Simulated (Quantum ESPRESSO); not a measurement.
# The (110) face of zinc-blende GaP (18-atom slab): surface electronic structure, part 2 of 4

Aim: the bands that angle-resolved photoemission would see on the (110) face of zinc-blende GaP (18-atom slab), and the vacuum level.

Quantum ESPRESSO 7.5; DFT, PBEsol, plane waves, ultrasoft GBRV pseudopotentials, scalar-relativistic.

So far: Set-up; Relaxation.

## 3. Self-consistent run

The self-consistent run comes first.

Contents of scf.in:

```
&control
  calculation = 'scf'
  prefix = 'pes'
  outdir = './tmp'
  pseudo_dir = './pp'
  tprnfor = .true.
/
&system
  ibrav = 0
  nat = 18
  ntyp = 2
  ecutwfc = 40.0
  ecutrho = 200.0
  occupations = 'smearing'
  nbnd = 129
  smearing = 'fd'
  degauss = 0.00147
/
&electrons
  conv_thr = 1.1e-07
  mixing_beta = 0.3
  electron_maxstep = 120
  mixing_mode = 'local-TF'
/
ATOMIC_SPECIES
P 30.9738 p_pbesol_v1.5.uspp.F.UPF
Ga 69.7230 ga_pbesol_v1.4.uspp.F.UPF
CELL_PARAMETERS angstrom
 3.854438940 0.000000000 0.000000000
 0.000000000 5.451001510 0.000000000
 0.000000000 0.000000000 29.717755080
ATOMIC_POSITIONS crystal
P 0.500000000 0.259003410 0.766741290
Ga 0.000000000 0.048374330 0.745569340
Ga 0.500000000 0.477897320 0.697551300
P 0.000000000 0.730673530 0.694098180
Ga 0.000000000 -0.005309590 0.629685360
P 0.500000000 0.245924830 0.629844020
Ga 0.500000000 0.500000000 0.564850780
P 0.000000000 0.750000000 0.564850780
Ga 0.000000000 0.000000000 0.500000000
P 0.500000000 0.250000000 0.500000000
Ga 0.500000000 0.500000000 0.435149220
P 0.000000000 0.750000000 0.435149220
Ga 0.000000000 -0.005309590 0.370314640
P 0.500000000 0.245924830 0.370155980
Ga 0.500000000 0.477897320 0.302448700
P 0.000000000 0.730673530 0.305901820
Ga 0.000000000 0.048374330 0.254430660
P 0.500000000 0.259003410 0.233258710
K_POINTS automatic
8 6 1 0 0 0
```

Command:

```console
> OMP_NUM_THREADS=1 mpirun -n 4 pw.x -nk 4 -in scf.in > scf.out
```

What it wrote:

```text
[banner, memory and clock lines left out]
Program PWSCF v.7.5 starts

          URL

     Message from routine setup:
     using ibrav=0 with symmetry is DISCOURAGED, use correct ibrav instead

     G-vector sticks info

     bravais-lattice index     =            0
     lattice parameter (alat)  =       7.2838  a.u.
     unit-cell volume          =    4213.5686 (a.u.)^3
     number of atoms/cell      =           18
     number of atomic types    =            2
     number of electrons       =       216.00
     number of Kohn-Sham states=          129
     kinetic-energy cutoff     =      40.0000  Ry
     charge density cutoff     =     200.0000  Ry
     scf convergence threshold =      1.1E-07
     mixing beta               =       0.3000
     number of iterations used =            8  local-TF  mixing
     Exchange-correlation= SLA  PW   PSX  PSC
                           (   1   4  10   8   0   0   0)

     celldm(1)=   7.283834  celldm(2)=   0.000000  celldm(3)=   0.000000
     celldm(4)=   0.000000  celldm(5)=   0.000000  celldm(6)=   0.000000

     crystal axes: (cart. coord. in units of alat)
               a(1) = (   1.000000   0.000000   0.000000 )
               a(2) = (   0.000000   1.414214   0.000000 )
               a(3) = (   0.000000   0.000000   7.710008 )

     reciprocal axes: (cart. coord. in units 2 pi/alat)
               b(1) = (  1.000000  0.000000  0.000000 )
               b(2) = (  0.000000  0.707107  0.000000 )
               b(3) = (  0.000000  0.000000  0.129702 )

     PseudoPot. # 1 for P  read from file:
     ./pp/p_pbesol_v1.5.uspp.F.UPF
     Pseudo is Ultrasoft + core correction, Zval =  5.0
     Generated by new atomic code, or converted to UPF format
     Using radial grid of  903 points,  6 beta functions with:
                l(1) =   0
                l(2) =   0
                l(3) =   1
                l(4) =   1
                l(5) =   2
                l(6) =   2
     Q(r) pseudized with  8 coefficients,  rinner =    1.300   1.300   1.300
                                                       1.300   1.300

     PseudoPot. # 2 for Ga read from file:
     ./pp/ga_pbesol_v1.4.uspp.F.UPF
     Pseudo is Ultrasoft + core correction, Zval = 19.0
     Generated by new atomic code, or converted to UPF format
     Using radial grid of  871 points,  6 beta functions with:
                l(1) =   0
                l(2) =   0
                l(3) =   1
                l(4) =   1
                l(5) =   2
                l(6) =   2
     Q(r) pseudized with  8 coefficients,  rinner =    1.250   1.250   1.250
                                                       1.250   1.250

     atomic species   valence    mass     pseudopotential
     P                 5.00    30.97380     P ( 1.00)
     Ga               19.00    69.72300     Ga( 1.00)

      4 Sym. Ops. (no inversion) found

   Cartesian axes

     site n.     atom                  positions (alat units)
         1        P      tau(   1) = (   0.5000000   0.3662862   5.9115815  )
         2        Ga     tau(   2) = (   0.0000000   0.0684117   5.7483456  )
         3        Ga     tau(   3) = (   0.5000000   0.6758491   5.3781261  )
         4        P      tau(   4) = (   0.0000000   1.0333287   5.3515025  )
         5        Ga     tau(   5) = (   0.0000000  -0.0075089   4.8548792  )
         6        P      tau(   6) = (   0.5000000   0.3477903   4.8561024  )
         7        Ga     tau(   7) = (   0.5000000   0.7071070   4.3550040  )
         8        P      tau(   8) = (   0.0000000   1.0606605   4.3550040  )
         9        Ga     tau(   9) = (   0.0000000   0.0000000   3.8550040  )
        10        P      tau(  10) = (   0.5000000   0.3535535   3.8550040  )
        11        Ga     tau(  11) = (   0.5000000   0.7071070   3.3550040  )
        12        P      tau(  12) = (   0.0000000   1.0606605   3.3550040  )
        13        Ga     tau(  13) = (   0.0000000  -0.0075089   2.8551288  )
        14        P      tau(  14) = (   0.5000000   0.3477903   2.8539056  )
        15        Ga     tau(  15) = (   0.5000000   0.6758491   2.3318819  )
        16        P      tau(  16) = (   0.0000000   1.0333287   2.3585055  )
        17        Ga     tau(  17) = (   0.0000000   0.0684117   1.9616624  )
        18        P      tau(  18) = (   0.5000000   0.3662862   1.7984265  )

     number of k points=    20  Fermi-Dirac smearing, width (Ry)=  0.0015
                       cart. coord. in units 2pi/alat
        k(    1) = (   0.0000000   0.0000000   0.0000000), wk =   0.0416667
        k(    2) = (   0.0000000   0.1178511   0.0000000), wk =   0.0833333
        k(    3) = (   0.0000000   0.2357022   0.0000000), wk =   0.0833333
        k(    4) = (   0.0000000  -0.3535533   0.0000000), wk =   0.0416667
        k(    5) = (   0.1250000   0.0000000   0.0000000), wk =   0.0833333
        k(    6) = (   0.1250000   0.1178511   0.0000000), wk =   0.1666667
        k(    7) = (   0.1250000   0.2357022   0.0000000), wk =   0.1666667
        k(    8) = (   0.1250000  -0.3535533   0.0000000), wk =   0.0833333
        k(    9) = (   0.2500000   0.0000000   0.0000000), wk =   0.0833333
        k(   10) = (   0.2500000   0.1178511   0.0000000), wk =   0.1666667
        k(   11) = (   0.2500000   0.2357022   0.0000000), wk =   0.1666667
        k(   12) = (   0.2500000  -0.3535533   0.0000000), wk =   0.0833333
        k(   13) = (   0.3750000   0.0000000   0.0000000), wk =   0.0833333
        k(   14) = (   0.3750000   0.1178511   0.0000000), wk =   0.1666667
        k(   15) = (   0.3750000   0.2357022   0.0000000), wk =   0.1666667
        k(   16) = (   0.3750000  -0.3535533   0.0000000), wk =   0.0833333
        k(   17) = (  -0.5000000   0.0000000   0.0000000), wk =   0.0416667
        k(   18) = (  -0.5000000   0.1178511   0.0000000), wk =   0.0833333
        k(   19) = (  -0.5000000   0.2357022   0.0000000), wk =   0.0833333
        k(   20) = (  -0.5000000  -0.3535533   0.0000000), wk =   0.0416667

     Dense  grid:   201471 G-vectors     FFT dimensions: (  36,  48, 256)

     Smooth grid:   144003 G-vectors     FFT dimensions: (  30,  45, 240)

     Check: negative core charge=   -0.000001

     Initial potential from superposition of free atoms

     starting charge     206.9986, renormalised to     216.0000

     negative rho (up, down):  4.343E-03 0.000E+00
     Starting wfcs are  144 randomized atomic wfcs

     per-process dynamical memory:   417.9 Mb

     Self-consistent Calculation

     iteration #  1     ecut=    40.00 Ry     beta= 0.30
     Davidson diagonalization with overlap
[...]
estimated scf accuracy    <       0.00110379 Ry

     iteration # 13     ecut=    40.00 Ry     beta= 0.30
     Davidson diagonalization with overlap
     ethr =  2.90E-07,  avg # of iterations =  3.1

     negative rho (up, down):  6.685E-04 0.000E+00

     total energy              =   -3874.59200728 Ry
     estimated scf accuracy    <       0.00006815 Ry

     iteration # 14     ecut=    40.00 Ry     beta= 0.30
     Davidson diagonalization with overlap
     ethr =  3.16E-08,  avg # of iterations =  4.5

     negative rho (up, down):  2.476E-04 0.000E+00

     total energy              =   -3874.59207609 Ry
     estimated scf accuracy    <       0.00007713 Ry

     iteration # 15     ecut=    40.00 Ry     beta= 0.30
     Davidson diagonalization with overlap
     ethr =  3.16E-08,  avg # of iterations =  4.6

     negative rho (up, down):  4.386E-04 0.000E+00

     total energy              =   -3874.59207870 Ry
     estimated scf accuracy    <       0.00001709 Ry

     iteration # 16     ecut=    40.00 Ry     beta= 0.30
     Davidson diagonalization with overlap
     ethr =  7.91E-09,  avg # of iterations =  4.1

     negative rho (up, down):  6.460E-04 0.000E+00

     total energy              =   -3874.59208452 Ry
     estimated scf accuracy    <       0.00000724 Ry

     iteration # 17     ecut=    40.00 Ry     beta= 0.30
     Davidson diagonalization with overlap
     ethr =  3.35E-09,  avg # of iterations =  2.1

     negative rho (up, down):  6.816E-04 0.000E+00

     total energy              =   -3874.59208474 Ry
     estimated scf accuracy    <       0.00000156 Ry

     iteration # 18     ecut=    40.00 Ry     beta= 0.30
     Davidson diagonalization with overlap
     ethr =  7.21E-10,  avg # of iterations =  5.4

     negative rho (up, down):  7.157E-04 0.000E+00

     End of self-consistent calculation

          k = 0.0000 0.0000 0.0000 ( 17991 PWs)   bands (ev):

   -91.8415 -91.8415 -91.6940 -91.6940 -91.6688 -91.6688 -91.6288 -91.6284
   -91.6275 -91.6249 -91.6247 -91.6175 -91.6175 -91.6173 -91.6171 -91.6159
   -91.6158 -91.6158 -91.6156 -91.6148 -91.6147 -91.5458 -91.5458 -91.5358
   -91.5358 -91.5220 -91.5219 -12.4266 -12.4265 -12.3833 -12.3751 -12.3678
   -12.3543 -12.3259 -12.3109 -12.3095 -12.2994 -12.2994 -12.2957 -12.2711
   -12.2711 -12.2681 -12.2616 -12.2610 -12.2584 -12.2432 -12.2417 -12.2303
   -12.2299 -12.2132 -12.2103 -12.2022 -12.1970 -12.1895 -12.1889 -12.1772
   -12.1710 -12.1693 -12.1636 -12.1615 -12.1613 -12.1575 -12.1532 -12.1455
   -12.1402 -12.1401 -12.1365 -12.1363 -12.0831 -12.0830 -12.0727 -12.0727
   -10.1752  -9.8753  -9.4374  -8.8494  -8.1914  -7.6568  -7.3387  -7.2196
    -7.1907  -4.5077  -4.3482  -4.0424  -3.4912  -2.7536  -1.9483  -1.7248
    -1.5697  -0.9756  -0.9280  -0.8341  -0.3821  -0.3614  -0.1431   0.1879
     0.2062   0.2379   0.6281   1.1339   1.2127   1.2338   1.5854   1.9338
     1.9914   2.0679   2.1610   2.2341   3.8395   3.9379   4.0257   4.2766
     4.3795   4.4572   4.8464   5.1162   5.1604   5.3014   5.5349   5.9710
     6.0782   6.1719   6.3477   6.3775   6.4755   6.5454   6.9275   6.9352
     6.9570

          k = 0.0000 0.1179 0.0000 ( 18065 PWs)   bands (ev):

[...]
7.1021

          k = 0.0000 0.2357 0.0000 ( 18019 PWs)   bands (ev):

[...]
7.2608

          k = 0.0000-0.3536 0.0000 ( 18008 PWs)   bands (ev):

[...]
7.3108

          k = 0.1250 0.0000 0.0000 ( 18059 PWs)   bands (ev):

[...]
7.1147

          k = 0.1250 0.1179 0.0000 ( 18029 PWs)   bands (ev):

[...]
7.1303

          k = 0.1250 0.2357 0.0000 ( 18025 PWs)   bands (ev):

[...]
7.3177

          k = 0.1250-0.3536 0.0000 ( 18004 PWs)   bands (ev):

[...]
7.2608

          k = 0.2500 0.0000 0.0000 ( 18033 PWs)   bands (ev):

[...]
7.6425

          k = 0.2500 0.1179 0.0000 ( 18028 PWs)   bands (ev):

[...]
7.7557

          k = 0.2500 0.2357 0.0000 ( 17988 PWs)   bands (ev):

[...]
7.7648

          k = 0.2500-0.3536 0.0000 ( 17928 PWs)   bands (ev):

[...]
7.8375

          k = 0.3750 0.0000 0.0000 ( 18016 PWs)   bands (ev):

[...]
7.9956

          k = 0.3750 0.1179 0.0000 ( 17987 PWs)   bands (ev):

[...]
7.9834

          k = 0.3750 0.2357 0.0000 ( 17961 PWs)   bands (ev):

[...]
7.8086

          k = 0.3750-0.3536 0.0000 ( 17978 PWs)   bands (ev):

[...]
7.6260

          k =-0.5000 0.0000 0.0000 ( 17998 PWs)   bands (ev):

[...]
7.5576

          k =-0.5000 0.1179 0.0000 ( 17984 PWs)   bands (ev):

[...]
7.8686

          k =-0.5000 0.2357 0.0000 ( 17998 PWs)   bands (ev):

[...]
7.9213

          k =-0.5000-0.3536 0.0000 ( 18004 PWs)   bands (ev):

[...]
-12.1392 -12.1381 -12.1258 -12.1255 -12.0889 -12.0888 -12.0692 -12.0692
    -8.1374  -8.0644  -7.9163  -7.7798  -7.6122  -7.4568  -7.3341  -6.9437
    -6.8933  -4.5139  -4.4634  -4.3727  -4.3091  -4.2732  -4.0281  -4.0267
    -3.9763  -3.9514  -1.4191  -1.3778  -1.2884  -1.2387  -0.8372  -0.6897
    -0.5590  -0.4088  -0.1561   0.0564   0.2820   0.4626   0.6130   0.8887
     0.9217   1.0219   1.4441   1.5724   3.6014   4.0623   4.3025   5.0881
     5.2366   5.5092   5.6816   5.9893   6.0463   6.3872   6.5306   6.6084
     6.6201   6.6248   6.7506   6.7928   7.0777   7.1086   7.1279   7.3021
     7.7684

     the Fermi energy is     2.7139 ev

!    total energy              =   -3874.59208462 Ry
     estimated scf accuracy    <       0.00000007 Ry
     smearing contrib. (-TS)   =      -0.00000000 Ry
     internal energy E=F+TS    =   -3874.59208462 Ry

     The total energy is F=E-TS. E is the sum of the following terms:
     one-electron contribution =  -16945.76742949 Ry
     hartree contribution      =    8504.08822034 Ry
     xc contribution           =    -484.78339287 Ry
     ewald contribution        =    5051.87051740 Ry

     convergence has been achieved in  18 iterations

     negative rho (up, down):  7.157E-04 0.000E+00

     Forces acting on atoms (cartesian axes, Ry/au):

     atom    1 type  1   force =     0.00000000   -0.00124712   -0.00328256
     atom    2 type  2   force =     0.00000000    0.00616701    0.00047389
     atom    3 type  2   force =     0.00000000    0.00465299   -0.00035851
     atom    4 type  1   force =     0.00000000   -0.00091369   -0.00252607
     atom    5 type  2   force =    -0.00000000   -0.00051258    0.00132420
     atom    6 type  1   force =     0.00000000   -0.00066632    0.00196962
     atom    7 type  2   force =     0.00000000   -0.00275505    0.00335689
     atom    8 type  1   force =     0.00000000   -0.00497172   -0.00366884
     atom    9 type  2   force =     0.00000000    0.00103853    0.00000000
     atom   10 type  1   force =     0.00000000   -0.00054560    0.00000000
     atom   11 type  2   force =     0.00000000   -0.00275505   -0.00335689
     atom   12 type  1   force =     0.00000000   -0.00497172    0.00366884
     atom   13 type  2   force =     0.00000000   -0.00051258   -0.00132420
     atom   14 type  1   force =     0.00000000   -0.00066632   -0.00196962
     atom   15 type  2   force =     0.00000000    0.00465299    0.00035851
     atom   16 type  1   force =     0.00000000   -0.00091369    0.00252607
     atom   17 type  2   force =     0.00000000    0.00616701   -0.00047389
     atom   18 type  1   force =    -0.00000000   -0.00124712    0.00328256

     Total force =     0.016950     Total SCF correction =     0.001792
     SCF correction compared to forces is large: reduce conv_thr to get better values

     XML data file, charge density, pseudopotentials, collected wavefunctions

                                        0.00s GPU  (     694 calls)
```

It took 6.5 min on 4 MPI ranks of AMD EPYC 9R14 (Zen 4), shared host.

Numbers from this step:

* free energy: -52716.5109 eV
* Fermi energy: 2.714 eV
* gap on the k-mesh: 0.9907 eV

## 4. Planar potential and vacuum level

pp.x writes the bare plus Hartree potential and average.x takes its planar mean, whose flat part in the vacuum is the vacuum level.

Contents of pp.in:

```
&inputpp
  prefix = 'pes'
  outdir = './tmp'
  filplot = 'v.dat'
  plot_num = 11
/
```

Contents of average.in:

```
1
v.dat
1.0
400
3
3.779
```

Command:

```console
> OMP_NUM_THREADS=1 pp.x -in pp.in > pp.out
> OMP_NUM_THREADS=1 average.x < average.in > average.out
```

What it wrote:

```text
[banner, memory and clock lines left out]
Program POST-PROC v.7.5 starts

          URL

     ./tmp/pes.save/

     IMPORTANT: XC functional enforced from input :
     Exchange-correlation= PBESOL
                           (   1   4  10   8   0   0   0)
     Any further DFT definition will be discarded
     Please, verify this is what you really want

     G-vector sticks info

     Check: negative core charge=   -0.000001

     negative rho (up, down):  7.157E-04 0.000E+00

     Calling punch_plot, plot_num =  11
     Writing data to file  v.dat
     Message from routine chdens:
     namelist plot not found or invalid, exiting
```

Wall time 4.8 s (1 MPI rank).

This step gave:

| Item | Value |
| --- | --- |
| ionisation potential, upper face | 5.307 eV |
| upper vacuum level less the lowest empty level (Kohn–Sham affinity) | 4.316 eV |
| ionisation potential, lower face | 5.307 eV |

The planar mean, electrostatic potential oscillates, so the rows of the table below give means over windows of 1.93 Å about each position, cut where the curve ends. Its maxima inside the range that stand out by 2 % of the span (Å: eV): 8.2: -2.02, 10.0: 0.358, 12.0: 0.155, 13.9: 0.123, 15.8: 0.123, 17.8: 0.155, 19.7: 0.358, 21.5: -2.02. Its minima: 7.1: -6.81, 9.1: -9.69, 11.0: -9.47, 12.9: -9.53, 14.9: -9.54, 16.8: -9.53, 18.7: -9.47, 20.7: -9.69, 22.6: -6.81.

From the valence-band maximum. Planar mean, electrostatic potential against z; means over each step:

z (Å), planar mean, electrostatic potential (eV) and a bar from the least value:
```
     0.96       5.31 ##############################
     2.90       5.31 ##############################
     4.83       5.14 ##############################
     6.76      -2.30 #########
     8.69      -5.46 
    10.62      -4.42 ###
    12.55      -4.55 ###
    14.48      -4.57 ##
    16.41      -4.57 ##
    18.34      -4.52 ###
    20.27      -4.61 ##
    22.20      -4.26 ###
    24.13       3.89 ##########################
    26.06       5.30 ##############################
    27.99       5.31 ##############################
```

(Part 2 of 4 ends here.)

[Logs are printed without paths, hosts, clocks, repeated set-up lines and the standing remarks that a program may print on its own settings, such as how far it seeks lower states.]

[Hosts, paths, dates, database ids (printed as entryN), source tags and the programs' standing remarks are cut or masked in the printed files.]

[Maps of the electrostatic potential energy from the unnamed code leave out the sawtooth potential of an applied field or a dipole correction, so their vacuum need not be flat; work functions include it.]
